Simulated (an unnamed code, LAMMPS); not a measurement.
# How settings change the result for Li+ FSI- in diglyme and fluoroethylene carbonate at 350 K (132 atoms), part 2 of 2

One fixed geometry of Li+ FSI- in diglyme and fluoroethylene carbonate at 350 K (132 atoms) is solved on a ladder of settings. A setting counts as converged where the r.m.s. difference of forces stays under 1 % of the r.m.s. force.

unnamed code; Kohn-Sham DFT, PBE+D4, PAW (set soft_2), plane waves.

The cell: 33 C, 25 O, 65 H, 5 F, 1 N, 2 S and 1 Li. The network of contacts between molecules at the start is that of the classical potential that made the cell. The density was typed from a rule of thumb and may lie off the real one at this temperature. Sampling is at Γ alone, for a cell whose shortest periodic width is 11 Å.

So far. Step 7 (Functional r2SCAN+D4 (500 eV)): Forces differ from the reference by 189 meV/Å r.m.s., 18 % of their size; the pressure by -2.0 GPa and the gap by +0.51 eV. It took 56 s and 11 cycles; the reference's time can't be set against it, since the two runs asked for unlike analyses. Step 8 (A run with a doubtful setting): The fault in the input: an unknown element (crystal.atoms[0].symbol = "c"). The fix is to type the element's symbol rightly.

**11. Distances and neighbours**

These statistics describe the geometry on which the runs were made.

Density 1.17 g/cm³, 11.17 Å³ an atom.

g(r), total and by pair (bins of 0.2 Å):

| r (Å) | total | H-H | H-C | H-O | H-F | H-S | H-Li |
| --- | --- | --- | --- | --- | --- | --- | --- |
| 1.00 | 2.35 | 0.00 | 9.55 | 0.00 | 0.00 | 0.00 | 0.00 |
| 1.20 | 1.46 | 0.00 | 5.40 | 0.00 | 0.00 | 0.00 | 0.00 |
| 1.40 | 1.52 | 0.00 | 0.00 | 0.00 | 0.00 | 0.00 | 0.00 |
| 1.60 | 0.47 | 0.40 | 0.00 | 0.00 | 0.00 | 0.00 | 0.00 |
| 1.80 | 0.82 | 3.28 | 0.00 | 0.00 | 0.00 | 0.00 | 0.00 |
| 2.00 | 1.00 | 0.21 | 0.32 | 4.05 | 1.34 | 0.00 | 0.00 |
| 2.20 | 1.36 | 0.79 | 2.08 | 1.50 | 0.75 | 0.00 | 0.00 |
| 2.40 | 1.03 | 1.39 | 0.47 | 0.87 | 0.31 | 0.00 | 0.00 |
| 2.60 | 1.01 | 1.31 | 1.17 | 1.28 | 1.07 | 0.00 | 0.00 |
| 2.80 | 0.61 | 0.72 | 0.60 | 0.92 | 0.92 | 0.00 | 2.30 |
| 3.00 | 0.68 | 1.32 | 0.46 | 0.68 | 0.59 | 0.00 | 0.95 |
| 3.20 | 0.88 | 0.94 | 1.17 | 0.85 | 0.35 | 0.45 | 1.69 |
| 3.40 | 0.89 | 0.77 | 0.92 | 1.12 | 1.40 | 0.77 | 0.75 |
| 3.60 | 0.88 | 0.90 | 1.23 | 0.51 | 0.83 | 1.71 | 3.46 |
| 3.80 | 0.91 | 0.89 | 1.24 | 0.70 | 1.12 | 0.63 | 0.64 |
| 4.00 | 1.02 | 1.27 | 1.05 | 0.74 | 0.45 | 1.08 | 0.57 |
| 4.20 | 1.08 | 1.12 | 1.08 | 1.01 | 1.03 | 1.29 | 0.00 |
| 4.40 | 1.09 | 1.30 | 0.92 | 1.19 | 1.20 | 0.71 | 1.39 |
| 4.60 | 1.07 | 1.09 | 1.08 | 1.08 | 0.94 | 1.27 | 0.41 |
| 4.80 | 1.15 | 1.31 | 1.11 | 1.27 | 0.55 | 0.60 | 1.17 |
| 5.00 | 0.97 | 0.94 | 0.93 | 1.00 | 1.23 | 0.54 | 0.35 |
| 5.20 | 1.10 | 0.80 | 1.31 | 0.94 | 1.07 | 1.33 | 0.69 |
| 5.40 | 0.93 | 0.76 | 0.96 | 1.02 | 0.74 | 0.62 | 0.61 |
| 5.60 | 0.99 | 0.93 | 1.00 | 0.97 | 1.10 | 1.73 | 1.73 |

Bonds by pair of elements; cutoffs follow the first minimum of g(r), held within bounds set by covalent radii, and pairs that aren't listed don't count as bonded:

| pair A-B | cutoff (Å) | bonds | mean length (Å) | spread (Å) | shortest (Å) | B about A | A about B |
| --- | --- | --- | --- | --- | --- | --- | --- |
| H-C | 1.34 | 65 | 1.09 | 0.03 | 1.04 | 1 | 1.97 |
| C-C | 1.82 | 11 | 1.53 | 0.035 | 1.47 | 0.667 | 0.667 |
| C-O | 1.73 | 39 | 1.40 | 0.063 | 1.22 | 1.18 | 1.56 |
| C-F | 1.62 | 3 | 1.35 | 0.041 | 1.30 | 0.091 | 0.6 |
| O-S | 1.88 | 4 | 1.46 | 0.011 | 1.45 | 0.16 | 2 |
| O-Li | 2.48 | 4 | 1.93 | 0.092 | 1.80 | 0.16 | 4 |
| F-S | 1.98 | 2 | 1.57 | 0.007 | 1.56 | 0.4 | 1 |
| S-N | 1.94 | 2 | 1.54 | 0.001 | 1.54 | 1 | 2 |

How many atoms have how many bonded neighbours:

| element | mean | 1 | 2 | 3 | 4 |
| --- | --- | --- | --- | --- | --- |
| C | 3.91 | 0 | 0 | 3 | 30 |
| F | 1 | 5 | 0 | 0 | 0 |
| H | 1 | 65 | 0 | 0 | 0 |
| Li | 4 | 0 | 0 | 0 | 1 |
| N | 2 | 0 | 1 | 0 | 0 |
| O | 1.88 | 5 | 18 | 2 | 0 |
| S | 4 | 0 | 0 | 0 | 2 |

Rings of the network by King's shortest-path rule, up to 12 atoms, one path for each pair of neighbours; H, halogens, alkali and alkaline-earth atoms are left out, and the last column divides by all other atoms, bonded or not:

| ring size (atoms) | rings | per network atom |
| --- | --- | --- |
| 5 | 3 | 0.049 |

By these cutoffs 91 % of C atoms have 4, all F atoms have 1, all H atoms have 1 and all Li atoms have 4 bonded neighbours. All rings counted have 5 atoms.

A closer look about S128, which bears the longest force: 10 atoms, nearest first, numbered in the order of the input, with positions taken from that point.

| atom | x | y | z | distance (Å) | bonds | Löwdin charge (e) | Fx | Fy | Fz (eV/Å) |
| --- | --- | --- | --- | --- | --- | --- | --- | --- | --- |
| S128 | 0.00 | 0.00 | 0.00 | 0.00 | 4 | 2.42 | -0.08 | -3.90 | -3.89 |
| O129 | -0.27 | -1.26 | 0.66 | 1.45 | 1 | -0.75 | 0.19 | 0.45 | 0.80 |
| O130 | -0.64 | 0.08 | -1.32 | 1.47 | 1 | -0.77 | -0.15 | 0.84 | 0.79 |
| N123 | 0.10 | 1.27 | 0.86 | 1.54 | 2 | -0.82 | 0.88 | 0.62 | 0.63 |
| F131 | 1.49 | -0.18 | -0.46 | 1.57 | 1 | -0.40 | 1.72 | 0.46 | 0.32 |
| F127 | -2.23 | 0.47 | 0.88 | 2.44 | 1 | -0.41 | -1.32 | -1.09 | -0.64 |
| S124 | -1.33 | 1.72 | 1.21 | 2.49 | 4 | 2.42 | -2.82 | 1.51 | 3.13 |
| O126 | -1.86 | 2.74 | 0.34 | 3.33 | 2 | -0.74 | 0.17 | 0.64 | -0.19 |
| H112 | -2.56 | -1.97 | -1.12 | 3.42 | 1 | 0.23 | 0.12 | 0.09 | 0.49 |
| H110 | -0.12 | -3.25 | -1.14 | 3.45 | 1 | 0.22 | -1.18 | -0.81 | -0.24 |

The column of bonds counts only the pairs H-C within 1.34 Å, C-C within 1.82 Å, C-O within 1.73 Å, C-F within 1.62 Å, O-S within 1.88 Å, O-Li within 2.48 Å, F-S within 1.98 Å, S-N within 1.94 Å; other neighbours, such as metal atoms beside each other in a compound, aren't counted, and periodic images can show an atom twice.

**12. Summary of results**

| Property | Result |
| --- | --- |
| free energy per atom | -226.6801 eV/atom |
| pressure | 2.249 GPa |
| r.m.s. force component | 1.064 eV/Å |
| gap (highest filled to lowest empty level) | 2.913 eV |
| wall time of the 5 DFT runs | 4.5 min |

In words: No finished run tests a higher cutoff or a denser k-mesh on its own, so convergence there is open. Of the numerical variants, support functions low (0.54 %) stays within 1 % of the reference; cutoff 350 eV (2.4 %) and cutoff 200 eV (70 %) lie over 1 %. The change to functional r2SCAN+D4 (500 eV) moves the forces by 189 meV/Å r.m.s. (18 %). At 132 atoms the run with support functions low takes roughly 7.8 times the time of plane waves (whose run also made extra analyses, so the like-for-like ratio is larger), in 14 SCF cycles against 11. Differences between support functions and plane waves include what basis error the plane-wave run still has.

The highest filled and lowest empty levels differ by 2.91 eV (at Γ alone); a semilocal functional tends to put such gaps too low. In a disordered cell it changes from sample to sample and from frame to frame. With the cutoffs above, 91 % of C atoms have 4, all F atoms have 1, all H atoms have 1 and all Li atoms have 4 bonded neighbours.

**Limits.** The force components of 1.1 eV/Å r.m.s. reflect the temperature of the frame as well as the gap between the generating potential and DFT, above all in bond lengths inside molecules. The pressure of 2.2 GPa is that of one thermal frame, in which the classical model's bond lengths enter as well as the volume, without the kinetic term and with the strain of bonds inside molecules.

Measured cost of this study's runs, whether or not they are used above (LiH65C33S2NO25F5, 132 atoms), on shared hosts:

| program | run | level | k-mesh | cutoff | hardware | wall time |
| --- | --- | --- | --- | --- | --- | --- |
| unnamed code | SCF and DOS | PBE+D4 | 1×1×1 | 420 eV | 4 threads of Arm Neoverse V2 | 22 s |
| unnamed code | SCF and DOS | PBE+D4 | 1×1×1 | 350 eV | 4 threads of Arm Neoverse V2 | 16 s |
| unnamed code | SCF and DOS | PBE+D4, low-accuracy support functions | 1×1×1 | 420 eV | 4 threads of Arm Neoverse V2 | 2.8 min |
| unnamed code | SCF and DOS (altered settings) | PBE+D4 | 1×1×1 | 200 eV | 4 threads of Arm Neoverse V2 | 9.7 s |
| unnamed code | SCF and DOS | r2SCAN+D4 | 1×1×1 | 500 eV | 4 threads of Arm Neoverse V2 | 56 s |
| unnamed code | SCF (ended with an error) | PBE+D4 | – | – | 4 threads of Arm Neoverse V2 | 0.02 s |

[Hosts, paths, dates, database ids (printed as entryN), source tags and the programs' standing remarks are cut or masked in the printed files.]
